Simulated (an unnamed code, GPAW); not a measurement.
# Screening of a field by 1T-HgBrI monolayer, part 3 of 3

Aim: the dipole that a field along the normal induces in 1T-HgBrI monolayer.

GPAW 26.7.0 and the unnamed code; unnamed-code plane waves; layer without images along its normal, relaxation of atoms and in-plane cell (the session's first sound run).

So far. Step 5 (In a field): The dipole is now -0.0860 e Å, against -0.041 in the run without a field.

## Step 8: In a field

Level of this step: GPAW, PAW setups; slab in vacuum (GPAW).

run.py

```python
import json
import numpy as np
from ase import Atoms
from gpaw import GPAW, PW
from gpaw.external import ConstantElectricField

slab = Atoms(
    ['I', 'Hg', 'Br'],
    positions=[
        [2.13342, 1.23173, 7.00000],
        [0.00000, -0.00000, 8.76619],
        [-0.00000, 2.46347, 10.30854]],
    cell=[[4.26685, 0.0, 0.0], [-2.13342, 3.6952, 0.0], [0.0, 0.0, 17.3085]],
    pbc=[True, True, False])

slab.calc = GPAW(mode=PW(400), xc='PBE', kpts={'size': (9, 9, 1), 'gamma': True},
                 occupations={'name': 'fermi-dirac', 'width': 0.05}, nbands='140%',
                 convergence={'density': 1e-05}, maxiter=200,
                 poissonsolver={'dipolelayer': 'xy'},
                 external=ConstantElectricField(0.1, [0, 0, 1]),
                 symmetry={'tolerance': 1e-3}, txt='slab.txt')
result = {}
energy = slab.get_potential_energy()
fermi = slab.calc.get_fermi_level()
v = slab.calc.get_electrostatic_potential().mean((0, 1)) - fermi
n = slab.calc.get_pseudo_density().mean((0, 1))
L = slab.cell[2, 2]
z = np.arange(len(v)) * L / len(v)
low, high = slab.positions[:, 2].min(), slab.positions[:, 2].max()
below, above = np.interp([low - 4.8, high + 4.8], z, v)
slopes = [np.interp(x, z, np.gradient(v, z)) for x in (low - 4.8, high + 4.8)]
eps = np.array([[slab.calc.get_eigenvalues(k, s) for k in range(len(slab.calc.get_ibz_k_points()))]
                for s in range(slab.calc.get_number_of_spins())]) - fermi
top, bottom = eps[eps < 0].max(), eps[eps > 0].min()
dipole = slab.get_dipole_moment()[2]
print(f'energy {energy:.4f} eV, Fermi level {fermi:.4f} eV, dipole {dipole:.5f} e A')
print(f'potential 4.8 A off the faces, from the Fermi level: lower {below:.4f} eV, upper {above:.4f} eV')
print(f'slope of the potential there: lower {slopes[0]:.5f}, upper {slopes[1]:.5f} eV/A')
print(f'nearest levels on the mesh: {top:.4f} and {bottom:.4f} eV')
print('magnetic moment', round(slab.get_magnetic_moment(), 3))
result.update(energy=energy, fermi=fermi, dipole=dipole, below=below, above=above, slopes=slopes, edges=[top, bottom],
              z=z.tolist(), v=v.tolist(), n=n.tolist(), positions=slab.positions.tolist(),
              forces=slab.get_forces(apply_constraint=False).tolist(), moments=slab.get_magnetic_moments().tolist())
json.dump(result, open('result.json', 'w'))
```

Command:

```sh
$ OMP_NUM_THREADS=1 OPENBLAS_NUM_THREADS=1 python run.py
```

What it wrote:

```text
energy -5.0313 eV, Fermi level -2.3008 eV, dipole 0.00315 e A
potential 4.8 A off the faces, from the Fermi level: lower 5.5852 eV, upper 5.5492 eV
slope of the potential there: lower -0.00018, upper 0.00005 eV/A
nearest levels on the mesh: -0.8814 and 0.8692 eV
magnetic moment 0.0
```

The electrostatic potential energy of an electron (without an applied field's), less the Fermi level, planar mean by z:

z (Å), electrostatic potential energy of an electron (without an applied field's), less the Fermi level, planar mean (eV) and a bar from the least value:
```
      0.0        5.6 ##############################
      0.5        5.6 ##############################
      1.0        5.6 ##############################
      1.5        5.6 ##############################
      2.0        5.6 ##############################
      2.5        5.6 ##############################
      3.0        5.6 ##############################
      3.5        5.6 ##############################
      4.0        5.6 ##############################
      4.5        5.6 ##############################
      5.0        5.4 ##############################
      5.5        5.0 #############################
      6.0        2.9 ##########################
      6.5       -4.3 ##############
      7.0      -13.0 
      7.5       -5.5 ############
      8.0       -1.6 ##################
      8.5       -7.4 #########
      9.0       -7.9 ########
      9.5       -2.1 ##################
     10.0       -5.9 ###########
     10.5       -6.9 ##########
     11.0        1.6 #######################
     11.5        4.7 #############################
     12.0        5.4 ##############################
     12.5        5.5 ##############################
     13.0        5.5 ##############################
     13.5        5.5 ##############################
     14.0        5.5 ##############################
     14.5        5.5 ##############################
     15.0        5.5 ##############################
     15.5        5.5 ##############################
     16.0        5.5 ##############################
     16.5        5.5 ##############################
     17.0        5.6 ##############################
```

The dipole is now 0.00315 e Å, against -0.041 in the run without a field.

## Step 9: Field on

run.py: that of step 8 with these lines changed.

```diff
@@ -19,3 +19,3 @@
                  poissonsolver={'dipolelayer': 'xy'},
-                 external=ConstantElectricField(0.1, [0, 0, 1]),
+                 external=ConstantElectricField(0.2, [0, 0, 1]),
                  symmetry={'tolerance': 1e-3}, txt='slab.txt')
```

What it wrote:

```text
energy -5.0338 eV, Fermi level -2.3196 eV, dipole 0.04777 e A
potential 4.8 A off the faces, from the Fermi level: lower 5.8652 eV, upper 5.3171 eV
slope of the potential there: lower -0.00021, upper 0.00005 eV/A
nearest levels on the mesh: -0.8855 and 0.8758 eV
magnetic moment 0.0
```

The electrostatic potential energy of an electron (without an applied field's), less the Fermi level, planar mean by z:

```
z (Å)  electrostatic potential energy of an electron (without an applied field's), less the Fermi level, planar mean (eV)
  0.0                                                                                                                5.59
  0.5                                                                                                                5.87
  1.0                                                                                                                5.87
  1.5                                                                                                                5.87
  2.0                                                                                                                5.87
  2.5                                                                                                                5.87
  3.0                                                                                                                5.86
  3.5                                                                                                                5.86
  4.0                                                                                                                5.86
  4.5                                                                                                                5.83
  5.0                                                                                                                5.71
  5.5                                                                                                                5.22
  6.0                                                                                                                3.14
  6.5                                                                                                               -4.07
  7.0                                                                                                               -12.8
  7.5                                                                                                               -5.36
  8.0                                                                                                               -1.51
  8.5                                                                                                               -7.38
  9.0                                                                                                               -7.88
  9.5                                                                                                               -2.17
 10.0                                                                                                               -6.00
 10.5                                                                                                               -7.01
 11.0                                                                                                                1.37
 11.5                                                                                                                4.49
 12.0                                                                                                                5.15
 12.5                                                                                                                5.28
 13.0                                                                                                                5.31
 13.5                                                                                                                5.32
 14.0                                                                                                                5.32
 14.5                                                                                                                5.32
 15.0                                                                                                                5.32
 15.5                                                                                                                5.32
 16.0                                                                                                                5.32
 16.5                                                                                                                5.32
 17.0                                                                                                                5.37
```

The dipole is now 0.0478 e Å, against -0.041 in the run without a field.

## Step 10: In a field

run.py: that of step 9 with these lines changed.

```diff
@@ -19,3 +19,3 @@
                  poissonsolver={'dipolelayer': 'xy'},
-                 external=ConstantElectricField(0.2, [0, 0, 1]),
+                 external=ConstantElectricField(0.3, [0, 0, 1]),
                  symmetry={'tolerance': 1e-3}, txt='slab.txt')
```

What it wrote:

```text
energy -5.0408 eV, Fermi level -2.3376 eV, dipole 0.09243 e A
potential 4.8 A off the faces, from the Fermi level: lower 6.1451 eV, upper 5.0844 eV
slope of the potential there: lower -0.00025, upper 0.00004 eV/A
nearest levels on the mesh: -0.8909 and 0.8805 eV
magnetic moment 0.0
```

Table of electrostatic potential energy of an electron (without an applied field's), less the Fermi level, planar mean by z:

z (Å), electrostatic potential energy of an electron (without an applied field's), less the Fermi level, planar mean (eV) and a bar from the least value:
```
      0.0        5.6 #############################
      0.5        6.1 ##############################
      1.0        6.1 ##############################
      1.5        6.1 ##############################
      2.0        6.1 ##############################
      2.5        6.1 ##############################
      3.0        6.1 ##############################
      3.5        6.1 ##############################
      4.0        6.1 ##############################
      4.5        6.1 ##############################
      5.0        6.0 ##############################
      5.5        5.5 #############################
      6.0        3.4 ##########################
      6.5       -3.9 ##############
      7.0      -12.6 
      7.5       -5.3 ############
      8.0       -1.4 ##################
      8.5       -7.4 ########
      9.0       -7.9 ########
      9.5       -2.2 #################
     10.0       -6.1 ##########
     10.5       -7.2 #########
     11.0        1.2 ######################
     11.5        4.3 ###########################
     12.0        4.9 ############################
     12.5        5.1 ############################
     13.0        5.1 ############################
     13.5        5.1 ############################
     14.0        5.1 ############################
     14.5        5.1 ############################
     15.0        5.1 ############################
     15.5        5.1 ############################
     16.0        5.1 ############################
     16.5        5.1 ############################
     17.0        5.2 ############################
```

The dipole is now 0.0924 e Å, against -0.041 in the run without a field.

## Step 11: The series

The members are put on one axis.

This step: induced dipole against applied field (GPAW 26.7.0).

Table of dipole along the normal by field:

```
field (V/Å)  dipole along the normal (e·Å)
     -0.200                         -0.131
     -0.100                        -0.0860
     -0.050                        -0.0637
      0.000                        -0.0414
      0.050                        -0.0191
      0.100                        0.00315
      0.200                         0.0478
      0.300                         0.0924
```

## Step 12: A changed run

One more run, with changed settings.

This step: GPAW, PAW setups; slab in vacuum (GPAW 26.7.0).

run.py: that of step 10 with these lines changed.

```diff
@@ -4,3 +4,2 @@
 from gpaw import GPAW, PW
-from gpaw.external import ConstantElectricField
 
@@ -15,7 +14,6 @@
 
-slab.calc = GPAW(mode=PW(400), xc='PBE', kpts={'size': (9, 9, 1), 'gamma': True},
+slab.calc = GPAW(mode=PW(140), xc='PBE', kpts={'size': (9, 9, 1), 'gamma': True},
                  occupations={'name': 'fermi-dirac', 'width': 0.05}, nbands='140%',
-                 convergence={'density': 1e-05}, maxiter=200,
+                 convergence={'density': 1e-05}, maxiter=100,
                  poissonsolver={'dipolelayer': 'xy'},
-                 external=ConstantElectricField(0.3, [0, 0, 1]),
                  symmetry={'tolerance': 1e-3}, txt='slab.txt')
```

What it wrote:

```text
energy -1.2739 eV, Fermi level -2.3552 eV, dipole -0.04304 e A
potential 4.8 A off the faces, from the Fermi level: lower 5.3814 eV, upper 5.8771 eV
slope of the potential there: lower -0.00309, upper 0.00313 eV/A
nearest levels on the mesh: -0.8102 and 0.8216 eV
magnetic moment 0.0
```

The run finished. A setting was moved off its sound value on purpose, so it serves as a test and not as the result.

The fault put into the input: a cutoff far too low (ecut = 140).

Side by side:

```
                     quantity   this run  sound run  difference
dipole along the normal (e·Å)  -0.043037  -0.041363    -0.00167
     upper work function (eV)     5.8771     5.7871      0.0900
     lower work function (eV)     5.3814     5.3115      0.0699
 upper ionisation energy (eV)     6.6873     6.6595      0.0278
```

One result that differs is the upper work function, 5.88 eV against 5.79 eV.

## Step 13: Outcome

- work function, upper and lower face (Fermi level placed in the gap by the smearing): 5.787 and 5.311 eV
- ionisation energy from the upper face (highest filled level on the mesh): 6.66 eV
- electron affinity from the upper face (lowest empty Kohn-Sham level on the mesh): 4.92 eV
- dipole along the normal: -0.0414 e Å
- induced dipole per field: 0.446 e Å per V/Å
- out-of-plane polarisability per area, α/(ε0 A): 5.12 Å

What this shows: The field induces 0.446 e Å per V/Å, a polarisable thickness α/(ε0 A) of 5.12 Å beside 3.31 Å between the outermost nuclei. A perfect conductor would give the distance between its two image planes; a dielectric of thickness t gives t(1 - 1/ε). The two faces differ by 0.48 eV, the step that the slab's dipole makes (e p/(ε0 A) gives 0.47 eV), so the dipole layer is needed. The levels nearest the Fermi level on the mesh lie 1.74 eV apart, so the slab is gapped there: the smearing puts the Fermi level inside the gap, and from either face the ionisation energy is the work function plus 0.87 eV. Both are Kohn-Sham levels on the mesh, and semilocal gaps are too small, so the affinity tends to come out too large and the ionisation energy too small. The induced dipole is linear in the field over this range. The starting lattice was a guess from atomic radii; the relaxation moved it by 19 %. With elements this heavy, spin-orbit coupling can move band edges by tenths of an eV. The layer's cell and atoms come from the relaxation; spin-orbit coupling and temperature are left out.

[Logs are printed without paths, hosts, clocks, repeated set-up lines and the standing remarks that a program may print on its own settings, such as how far it seeks lower states.]

[Hosts, paths, dates, database ids (printed as entryN), source tags and the programs' standing remarks are cut or masked in the printed files.]
